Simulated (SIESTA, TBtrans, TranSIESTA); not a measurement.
# Green-function transport: 11 atomic layers of GaP(001), P-terminated, between Pt(100) leads (relaxed at zero bias, lead layers held), part 2 of 4

Aim: how much does the transmission of 11 atomic layers of GaP(001), P-terminated, between Pt(100) leads (relaxed at zero bias, lead layers held) hang on the level of theory, and what does each level cost? The current runs along the third cell vector; the first and last atoms are layers of the leads.

SIESTA 5.4.2, TranSIESTA 5.4.2 and TBtrans 5.4.2; PBE, numerical atomic orbitals (DZP), PseudoDojo norm-conserving files converted to PSML; other levels are named step by step (the session's first sound run).

So far. Step 2 (Relaxing the channel): The path lists 4 of the run's 5 geometries; the energy of the last one is missing from the table. From the first geometry to the last the energy changes by -0.450 eV. Step 3 (One principal layer of the lead): SIESTA lists orbital radii in bohr. The longest on the lead's atoms, 6.39 bohr, is 3.38 Å, so two such orbitals overlap up to 6.77 Å; the nearest atoms of layers two apart are 10.12 Å apart.

### Step 4. The junction at zero bias

This step: PBE, numerical atomic orbitals (DZP), PseudoDojo norm-conserving files converted to PSML; open system by non-equilibrium Green functions (TranSIESTA 5.4.2).

System of this step: 11 atomic layers of GaP(001), P-terminated, between Pt(100) leads as built, then relaxed. The cell holds 37 atoms: 26 Pt, 6 P and 5 Ga. Its edges and angles: a = 3.970 Å, b = 3.970 Å, c = 40.432 Å, α = 90.0°, β = 90.0°, γ = 90.0°. Regions: left electrode layer, 8 atoms (8 Pt); scattering region, 21 atoms (10 Pt, 6 P and 5 Ga); right electrode layer, 8 atoms (8 Pt). The structure's axis is c.

Now the junction itself. A periodic cycle gives a start, then the density is found from Green functions with open boundaries, summed on a complex contour that starts below the deepest valence shell.

DEV.fdf

```
SystemLabel DEV
NumberOfAtoms 37
NumberOfSpecies 3
%block ChemicalSpeciesLabel
  1 78 Pt
  2 15 P
  3 31 Ga
%endblock ChemicalSpeciesLabel
LatticeConstant 1.0 Ang
%block LatticeVectors
  3.970000 0.000000 0.000000
  0.000000 3.970000 0.000000
  0.000000 0.000000 40.432414
%endblock LatticeVectors
AtomicCoordinatesFormat Ang
%block AtomicCoordinatesAndAtomicSpecies
  0.000000 0.000000 0.992500 1
  1.985000 1.985000 0.992500 1
  1.985000 0.000000 2.977500 1
  0.000000 1.985000 2.977500 1
  0.000000 0.000000 4.962500 1
  1.985000 1.985000 4.962500 1
  1.985000 0.000000 6.947500 1
  0.000000 1.985000 6.947500 1
  -0.000000 -0.000000 8.961182 1
  1.985000 1.985000 8.894985 1
  1.985000 0.000000 10.940176 1
  -0.000000 1.985000 11.039681 1
  0.000000 0.000000 12.351286 2
  1.985000 0.000000 13.816016 3
  1.985000 1.985000 15.153333 2
  -0.000000 1.985000 16.512399 3
  0.000000 0.000000 17.868781 2
  1.985000 0.000000 19.223939 3
  1.985000 1.985000 20.578795 2
  -0.000000 1.985000 21.935065 3
  0.000000 0.000000 23.294029 2
  1.985000 0.000000 24.631170 3
  1.985000 1.985000 26.095840 2
  1.985000 0.000000 27.505526 1
  0.000000 1.985000 27.405256 1
  -0.000000 0.000000 29.557080 1
  1.985000 1.985000 29.492684 1
  1.985000 0.000000 31.500438 1
  0.000000 1.985000 31.525803 1
  0.000000 0.000000 33.484914 1
  1.985000 1.985000 33.484914 1
  1.985000 0.000000 35.469914 1
  0.000000 1.985000 35.469914 1
  0.000000 0.000000 37.454914 1
  1.985000 1.985000 37.454914 1
  1.985000 0.000000 39.439914 1
  0.000000 1.985000 39.439914 1
%endblock AtomicCoordinatesAndAtomicSpecies
XC.Functional GGA
XC.Authors PBE
PAO.BasisSize DZP
PAO.EnergyShift 0.01 Ry
PAO.SplitNorm 0.15
Mesh.Cutoff 300 Ry
ElectronicTemperature 300 K
Spin non-polarized
MaxSCFIterations 200
SCF.MustConverge true
SCF.DM.Tolerance 0.002
SCF.H.Tolerance 0.03 eV
TS.SCF.DM.Tolerance 0.0001
TS.SCF.H.Tolerance 2.205e-04 Ry
SCF.Mixer.Method Pulay
SCF.Mixer.Weight 0.05
SCF.Mixer.History 10
WriteMullikenPop 1
%block kgrid.MonkhorstPack
  8 0 0 0.0
  0 8 0 0.0
  0 0 2 0.0
%endblock kgrid.MonkhorstPack
%block TS.Elecs
  Left
  Right
%endblock TS.Elecs
%block TS.Elec.Left
  HS ELEC.TSHS
  DM-init bulk
  chemical-potential Left
  semi-inf-direction -A3
  electrode-position 1
  bulk true
  Eta 0.0001 eV
  Out-of-core false
  tbt.Out-of-core false
%endblock TS.Elec.Left
%block TS.Elec.Right
  HS ELEC.TSHS
  DM-init bulk
  chemical-potential Right
  semi-inf-direction +A3
  electrode-position end -1
  bulk true
  Eta 0.0001 eV
  Out-of-core false
  tbt.Out-of-core false
%endblock TS.Elec.Right
%block TS.ChemPots
  Left
  Right
%endblock TS.ChemPots
%block TS.ChemPot.Left
  mu V/2
  contour.eq
    begin
      C-Left
      T-Left
    end
%endblock TS.ChemPot.Left
%block TS.Contour.C-Left
  part circle
  from -120.0 eV + V/2 to -10 kT + V/2
  points 40
  method g-legendre
%endblock TS.Contour.C-Left
%block TS.Contour.T-Left
  part tail
  from prev to inf
  points 10
  method g-fermi
%endblock TS.Contour.T-Left
%block TS.ChemPot.Right
  mu -V/2
  contour.eq
    begin
      C-Right
      T-Right
    end
%endblock TS.ChemPot.Right
%block TS.Contour.C-Right
  part circle
  from -120.0 eV - V/2 to -10 kT - V/2
  points 40
  method g-legendre
%endblock TS.Contour.C-Right
%block TS.Contour.T-Right
  part tail
  from prev to inf
  points 10
  method g-fermi
%endblock TS.Contour.T-Right
TS.Elecs.Neglect.Principal true
TS.Contours.Eq.Pole 2.5 eV
%block TS.Contours.nEq
  neq
%endblock TS.Contours.nEq
%block TS.Contour.nEq.neq
  part line
  from -|V|/2 - 5 kT to |V|/2 + 5 kT
  delta 0.02 eV
  method mid-rule
%endblock TS.Contour.nEq.neq
Diag.ParallelOverK true
SaveElectrostaticPotential true
DM.UseSaveDM true
SolutionMethod transiesta
TS.Voltage 0 eV
TS.SCF.dQ.Converge false
TS.Contours.nEq.Eta 0.005 eV
```

Started as:

```
OMP_NUM_THREADS=1 mpirun -n 8 siesta DEV.fdf > dzp.scf0.out
```

What it wrote:

```text
[set-up: chosen lines alone; mixer, timer, moment and ruler lines and repeats of a warning are left out throughout]
                           *  WELCOME TO SIESTA  *
reinit: Reading from file DEV.fdf
reinit: System Label: DEV
Semicore shell(s) with  8 electrons included in the valence for Pt
Semicore shell(s) with 10 electrons included in the valence for Ga
# WARNING: This information might be incomplete!
siesta: System type = bulk
initatomlists: Number of atoms, orbitals, and projectors:     37   662  1030
redata: Spin configuration                          = none
redata: Mesh Cutoff                                 =   300.0000 Ry
redata: Max. number of SCF Iter                     =      200
Total number of electrons:   563.000000
siesta: k-grid: Number of k-points = 77
Electrode: Left has very few k-points in the semi-infinite direction, at least 20 is recommended.
ts: Voltage                                         =    0.0000 Volts
ts: Electronic temperature                          =  300.000000 K
ts: Solution method                                 =    BTD
ts:           >> Electrodes <<
ts: >> Left
ts:   Semi-infinite direction for electrode         = negative wrt. E3
ts:   Chemical shift                                =    0.000000 eV
ts:   Electronic temperature                        =  300.000000 K
ts:   Bulk H, S in electrode region                 =    T
ts: >> Right
ts:   Semi-infinite direction for electrode         = positive wrt. E3
ts:   Chemical shift                                =    0.000000 eV
ts:   Electronic temperature                        =  300.000000 K
ts:   Bulk H, S in electrode region                 =    T
ts:            >> Residual contour <<
ts:    Number of poles                              =   16
ts:          >> Equilibrium contour <<
 Left principal cell is perfect!
 Right principal cell is perfect!
Attempting to read DM, EDM from TSDE file... Failed...
Attempting to read DM from file... Failed...
transiesta: Initialization run using siesta
InitMesh: MESH = 48 x 48 x 432 = 995328
InitMesh: Mesh cutoff (required, used) =   300.000   315.508 Ry
[...]
iscf     Eharris(eV)        E_KS(eV)     FreeEng(eV)     dDmax    Ef(eV) dHmax(eV)
   scf:    1   -86167.343161   -97995.128959   -97995.225555  1.058438  0.014755999.073897
   scf:    2   914591.157750   208899.889768   208899.831898 48.013019 23.798920**********
   scf:    3  -162284.801113   -99508.578191   -99508.638544 48.093912  0.135470862.573377
   scf:    4  -102622.199966  -103126.088280  -103126.170435  0.588940  0.274355319.532278
   scf:    5  -103626.215654  -103728.141889  -103728.227707  0.269934  0.184518137.976323
   scf:    6  -103626.554847  -103819.422025  -103819.527241  0.236397 -0.329974 59.045746
   scf:    7  -103836.227507  -103859.673363  -103859.765182  0.166546 -0.388470 40.760296
   scf:    8  -102732.423617  -103466.109098  -103466.202500  0.296580 -0.368849232.920432
   scf:    9  -103725.809784  -103603.308924  -103603.407239  0.084435 -0.566800192.589141
   scf:   10  -103472.977540  -103830.452409  -103830.560980  0.307787 -1.557409 79.950693
   scf:   11  -103909.297693  -103892.807084  -103892.916273  0.156459 -2.130989 11.933471
   scf:   12  -103798.496632  -103858.497698  -103858.609072  0.066704 -2.394877 63.907426
   scf:   13  -103898.911236  -103896.829843  -103896.941581  0.090789 -2.490947  6.324159
   scf:   14  -103897.663481  -103897.537518  -103897.649995  0.012345 -2.485607  6.987975
   scf:   15  -103894.517784  -103897.302476  -103897.418404  0.044876 -2.737830 10.625309
   scf:   16  -103897.669676  -103898.133363  -103898.248598  0.023625 -2.623176  2.570771
   scf:   17  -103898.171237  -103898.209855  -103898.326854  0.018694 -2.731509  1.034063
   scf:   18  -103898.239863  -103898.234247  -103898.351511  0.002974 -2.738126  0.837640
   scf:   19  -103898.239893  -103898.239861  -103898.357405  0.003007 -2.742533  0.713884
   scf:   20  -103898.244034  -103898.244651  -103898.362310  0.001673 -2.744518  0.377901
   scf:   21  -103898.249388  -103898.247659  -103898.365520  0.001889 -2.745055  0.156906
   scf:   22  -103898.250356  -103898.249221  -103898.367436  0.002146 -2.745768  0.078608
   scf:   23  -103898.249837  -103898.249610  -103898.368054  0.001447 -2.745703  0.054390
   scf:   24  -103898.249166  -103898.249461  -103898.367952  0.000459 -2.747965  0.154415
[... further lines left out ...]
ts-q:   273.727   142.615     1.311   142.615     1.372  0.254E-01
ts-scf:   15  -123527.590583  -123527.351592  -123527.351592  0.011458 -2.746296  0.721372
ts-q:   273.695   142.615     1.316   142.615     1.368 -0.638E-02
ts-scf:   16  -123527.917560  -123527.647390  -123527.647390  0.018608 -2.746296  0.394651
ts-q:   273.704   142.615     1.316   142.615     1.376  0.102E-01
ts-scf:   17  -123528.158072  -123527.903927  -123527.903927  0.003530 -2.746296  0.135248
ts-q:   273.694   142.615     1.315   142.615     1.367 -0.896E-02
ts-scf:   18  -123527.396735  -123527.653405  -123527.653405  0.004346 -2.746296  0.360448
ts-q:   273.702   142.615     1.316   142.615     1.375  0.696E-02
ts-scf:   19  -123528.155669  -123527.905352  -123527.905352  0.003263 -2.746296  0.093065
ts-q:   273.702   142.615     1.317   142.615     1.374  0.853E-02
ts-scf:   20  -123528.004411  -123527.954806  -123527.954806  0.000743 -2.746296  0.054179
ts-q:   273.701   142.615     1.318   142.615     1.374  0.722E-02
ts-scf:   21  -123527.965352  -123527.960175  -123527.960175  0.001564 -2.746296  0.027271
ts-q:   273.700   142.615     1.317   142.615     1.372  0.516E-02
ts-scf:   22  -123527.841350  -123527.900912  -123527.900912  0.000287 -2.746296  0.036115
ts-q:   273.700   142.615     1.317   142.615     1.373  0.557E-02
ts-scf:   23  -123527.908732  -123527.904804  -123527.904804  0.000345 -2.746296  0.012112
ts-q:   273.700   142.615     1.317   142.615     1.373  0.553E-02
ts-scf:   24  -123527.891481  -123527.898145  -123527.898145  0.000079 -2.746296  0.006963
ts-q:   273.701   142.615     1.317   142.615     1.373  0.549E-02
ts-scf:   25  -123527.880051  -123527.889101  -123527.889101  0.000102 -2.746296  0.006601
ts-q:   273.701   142.615     1.317   142.615     1.373  0.547E-02
ts-scf:   26  -123527.867144  -123527.878124  -123527.878124  0.000078 -2.746296  0.002266
SCF Convergence by DM+H criterion
max |DM_out - DM_in|         :     0.0000782503
max |H_out - H_in|      (eV) :     0.0022660604
     Q(TS) - Q(dev)          :     0.0054660014
SCF cycle converged after 26 iterations
[...]
siesta: E_KS(eV) =          -103897.6112
[...]
Max    2.013915    constrained
[...]
Max    2.013915    constrained
[...]
transiesta: Charge distribution, target =    563.00000
Total charge                  [Q]  :    563.00547
Device                        [D]  :    273.70068
Left                          [E1] :   142.61487
Left                 / device [C1] :     1.31689
Right                         [E2] :   142.61487
Right                / device [C2] :     1.37302
Other                         [O]  :      1.38513
Excess charge                [dQ]  :  5.46600E-03
[...]
siesta: Final energy (eV):
siesta:  Band Struct. =  -16818.157694
siesta:       Kinetic =   35287.223398
siesta:       Hartree =  241862.298175
siesta:         Edftu =       0.000000
siesta:       Eso     =       0.000000
siesta:    Ext. field =       0.000000
siesta:         Exch. =  -18782.959832
siesta:         Corr. =   -1206.114476
siesta:     Bulk bias =       0.000000
siesta:   Exch.-corr. =  -19989.074308
siesta:  Ion-electron = -521582.710395
siesta:       Ion-ion =  160524.651946
siesta:       Ekinion =       0.000000
siesta: D3 dispersion =       0.000000
siesta:         Total = -103897.611183
ts:         E-dN  =       0.000000
ts:     Band Stru =   -7284.341258
ts:       Kinetic =   19103.952995
ts:      Ion-elec = -525029.706933
ts:         Total = -123527.878124
siesta:         Fermi =      -2.746296
[...]
WARNING: BASIS_ENTHALPY and BASIS_HARRIS_ENTHALPY files are deprecated. They will be removed in future releases.
[...]
Job completed
Job completed
```

The job ended after 24 min (8 MPI ranks of Arm Neoverse V2, shared host; peak memory 2.6 GiB).

This step gave:

* orbitals: 662
* excess charge of the open region: 0.00547 e

The open region is not held to a fixed charge; it ends 0.0055 electron over neutrality, which is small.

### Step 5. Transmission at zero bias

This step: PBE, numerical atomic orbitals (DZP), PseudoDojo norm-conserving files converted to PSML; open system by non-equilibrium Green functions (TBtrans 5.4.2).

With the Hamiltonian fixed, the transmission follows on an energy grid along the real axis; no further self-consistency is needed.

TBT.fdf

```
TS.Voltage 0 eV
%block TBT.k
  14 0 0 0.0
  0 14 0 0.0
  0 0 1 0.0
%endblock TBT.k
%block TBT.Contour.line
  from -0.62 eV to 0.62 eV
  delta 0.04 eV
  method mid-rule
%endblock TBT.Contour.line
TBT.T.Bulk true
TBT.DOS.Gf true
TBT.T.Eig 0
TBT.Elecs.Eta 0.0001 eV
%include DEV.fdf
```

Started as:

```
OMP_NUM_THREADS=1 mpirun -n 8 tbtrans TBT.fdf > dzp.tbt0.out
```

What it wrote:

```text
[set-up: chosen lines alone; mixer, timer, moment and ruler lines and repeats of a warning are left out throughout]
                           *  WELCOME TO TBtrans  *
reinit: Reading from file TBT.fdf
reinit: System Label: DEV
tbt: Number of transport k-points = 100
tbt: Electronic temperature (reference)             =  300.0000 K
tbt: No applied bias
tbt:           >> Electrodes <<
tbt: >> Left
tbt:   Chemical shift                               =    0.000000 eV
tbt:   Electronic temperature                       =  300.000000 K
tbt:   Electrode self-energy imaginary Eta          =  0.1000E-03 eV
tbt: >> Right
tbt:   Chemical shift                               =    0.000000 eV
tbt:   Electronic temperature                       =  300.000000 K
tbt:   Electrode self-energy imaginary Eta          =  0.1000E-03 eV
ts:              >> TBtrans contour <<
 Left principal cell is perfect!
 Right principal cell is perfect!
Region (21): [A]-device
  [ 9 -- 29 ]
  [ 1 -- 8 ]
  [ 9 -- 14 ]
  [ 30 -- 37 ]
  [ 22 -- 29 ]
Region (4): [TRI] device region
tbt: [memory] sum of electrode and sparse: 15.156 MB
tbt: Estimated file size of DEV.TBT.nc: 7.874 MB
[...]
Currents (ensure entire Fermi function window):
Left -> Right, V [V] / I [A]:  0.00000     V /  0.00000     A
Left -> Right, V [V] / P [W]:  0.00000     V /  0.00000     W
```

Elapsed: 2.3 min, on 8 MPI ranks; peak memory 0.46 GiB.

Numbers from this step:

```yaml
transmission_at_the_fermi_level: 0.03000
open_channels_of_the_lead: 4.118
conductance: 0.03184 G₀
conductance_per_area: 1.57e13 S/m²
```

One spin. Table of transmission by energy, zero at the Fermi level:

| energy (eV) | transmission |
| --- | --- |
| -0.600 | 0.0154 |
| -0.560 | 0.0155 |
| -0.520 | 0.0167 |
| -0.480 | 0.0160 |
| -0.440 | 0.0163 |
| -0.400 | 0.0174 |
| -0.360 | 0.0186 |
| -0.320 | 0.0196 |
| -0.280 | 0.0212 |
| -0.240 | 0.0241 |
| -0.200 | 0.0257 |
| -0.160 | 0.0298 |
| -0.120 | 0.0341 |
| -0.080 | 0.0301 |
| -0.040 | 0.0289 |
| 0.000 | 0.0300 |
| 0.040 | 0.0326 |
| 0.080 | 0.0461 |
| 0.120 | 0.0413 |
| 0.160 | 0.0500 |
| 0.200 | 0.0476 |
| 0.240 | 0.0389 |
| 0.280 | 0.0394 |
| 0.320 | 0.0441 |
| 0.360 | 0.0500 |
| 0.400 | 0.0327 |
| 0.440 | 0.0273 |
| 0.480 | 0.0253 |
| 0.520 | 0.0244 |
| 0.560 | 0.0239 |
| 0.600 | 0.0249 |

At the mean Fermi level; k in fractions of b1, b2. Transmission by k, the first 40 of 100 rows:

| k1 | k2 | weight | t |
| --- | --- | --- | --- |
| -0.4286 | 0 | 0.0102 | 0.02945 |
| -0.3571 | 0 | 0.0102 | 0.02793 |
| -0.2857 | 0 | 0.0102 | 0.04409 |
| -0.2143 | 0 | 0.0102 | 0.04164 |
| -0.1429 | 0 | 0.0102 | 0.05189 |
| -0.07143 | 0 | 0.0102 | 0.3196 |
| 0 | 0 | 0.005102 | 0.5819 |
| 0.5 | 0 | 0.005102 | 0.01916 |
| -0.4286 | 0.07143 | 0.0102 | 0.04048 |
| -0.3571 | 0.07143 | 0.0102 | 0.02354 |
| -0.2857 | 0.07143 | 0.0102 | 0.07667 |
| -0.2143 | 0.07143 | 0.0102 | 0.07662 |
| -0.1429 | 0.07143 | 0.0102 | 0.004921 |
| -0.07143 | 0.07143 | 0.0102 | 0.0533 |
| 0 | 0.07143 | 0.0102 | 0.2989 |
| 0.07143 | 0.07143 | 0.0102 | 0.0533 |
| 0.1429 | 0.07143 | 0.0102 | 0.004921 |
| 0.2143 | 0.07143 | 0.0102 | 0.07662 |
| 0.2857 | 0.07143 | 0.0102 | 0.07667 |
| 0.3571 | 0.07143 | 0.0102 | 0.02354 |
| 0.4286 | 0.07143 | 0.0102 | 0.04048 |
| 0.5 | 0.07143 | 0.0102 | 0.0758 |
| -0.4286 | 0.1429 | 0.0102 | 0.001399 |
| -0.3571 | 0.1429 | 0.0102 | 0.001206 |
| -0.2857 | 0.1429 | 0.0102 | 0.005529 |
| -0.2143 | 0.1429 | 0.0102 | 0.02488 |
| -0.1429 | 0.1429 | 0.0102 | 0.03676 |
| -0.07143 | 0.1429 | 0.0102 | 0.004965 |
| 0 | 0.1429 | 0.0102 | 0.04872 |
| 0.07143 | 0.1429 | 0.0102 | 0.004965 |
| 0.1429 | 0.1429 | 0.0102 | 0.03676 |
| 0.2143 | 0.1429 | 0.0102 | 0.02488 |
| 0.2857 | 0.1429 | 0.0102 | 0.005529 |
| 0.3571 | 0.1429 | 0.0102 | 0.001206 |
| 0.4286 | 0.1429 | 0.0102 | 0.001399 |
| 0.5 | 0.1429 | 0.0102 | 0.002888 |
| -0.4286 | 0.2143 | 0.0102 | 6.75e-4 |
| -0.3571 | 0.2143 | 0.0102 | 9.15e-4 |
| -0.2857 | 0.2143 | 0.0102 | 0.01361 |
| -0.2143 | 0.2143 | 0.0102 | 0.01296 |

Mulliken DOS an atom, one spin over height of the atomic layer and energy from the Fermi level.

Ten even steps from '0' (0.01 states/eV) to '9' (1.32 states/eV), each cell a mean:
```
1100000000000111
1100000000000111
1110000000001111
2110000000001122
2110000000001122
3211000000001233
3210000000001234
4210000000001245
5210000000001246
5310000000011347
5310000000001257
6310000000001358
7411000000011469
7411000000011469
7411000000011369
7310000000001368
7310000000001367
6300000000000366
6300000000000355
6300000000000255
6300000000000366
7300000000000366
```
Columns: height of the atomic layer (Å) from 8.93 to 31.5 (not evenly spaced); rows upwards: energy from the Fermi level (eV) from -0.6 to 0.6.

One spin. Open channels of the lead against energy, zero at the Fermi level:

energy (eV), open channels of the lead and a bar from the least value:
```
   -0.600       4.26 #######################
   -0.560       4.46 #########################
   -0.520       4.26 #######################
   -0.480       4.26 #######################
   -0.440       4.26 #######################
   -0.400       4.26 #######################
   -0.360       4.38 ########################
   -0.320       4.53 ##########################
   -0.280       4.67 ###########################
   -0.240       4.79 ############################
   -0.200       5.02 ##############################
   -0.160       4.99 ##############################
   -0.120       4.89 #############################
   -0.080       4.75 ############################
   -0.040       4.44 #########################
    0.000       4.12 ######################
    0.040       3.74 ###################
    0.080       3.53 #################
    0.120       3.07 #############
    0.160       2.80 ###########
    0.200       2.47 ########
    0.240       2.45 ########
    0.280       2.37 #######
    0.320       2.37 #######
    0.360       1.88 ###
    0.400       1.86 ##
    0.440       1.87 ###
    0.480       1.58 
    0.520       1.58 
    0.560       1.58 
    0.600       1.62
```

One spin; device region. Table of density of states, device by energy, zero at the Fermi level; read off at these points:

| energy (eV) | density of states, device (states/eV) |
| --- | --- |
| -0.600 | 7.95 |
| -0.560 | 7.42 |
| -0.520 | 7.28 |
| -0.480 | 6.88 |
| -0.440 | 6.87 |
| -0.400 | 7.48 |
| -0.360 | 8.08 |
| -0.320 | 8.27 |
| -0.280 | 8.68 |
| -0.240 | 8.79 |
| -0.200 | 9.04 |
| -0.160 | 10.1 |
| -0.120 | 9.21 |
| -0.080 | 9.39 |
| -0.040 | 8.13 |
| 0.000 | 7.36 |
| 0.040 | 7.24 |
| 0.080 | 7.46 |
| 0.120 | 7.06 |
| 0.160 | 6.46 |
| 0.200 | 6.12 |
| 0.240 | 5.51 |
| 0.280 | 4.88 |
| 0.320 | 5.44 |
| 0.360 | 4.11 |
| 0.400 | 3.93 |
| 0.440 | 3.81 |
| 0.480 | 2.54 |
| 0.520 | 2.52 |
| 0.560 | 2.45 |
| 0.600 | 2.45 |

The conductance is 0.0318 G0. By hand: With G0 = 2e²/h = 77.48 µS, G = 0.0318 × 77.48 µS = 2.47 µS, a resistance of 405 kΩ a cell. Per area that is a resistance of 0.0639 Ω µm². The largest transmission lies at normal incidence, 0.58.

(Continued in part 3 of 4.)

[Logs are printed without paths, hosts, clocks, repeated set-up lines and the standing remarks that a program may print on its own settings, such as how far it seeks lower states.]

[Hosts, paths, dates, database ids (printed as entryN), source tags and the programs' standing remarks are cut or masked in the printed files.]

[The hand estimate by Mott's formula is printed only where it lies within 25 % of the full integral.]
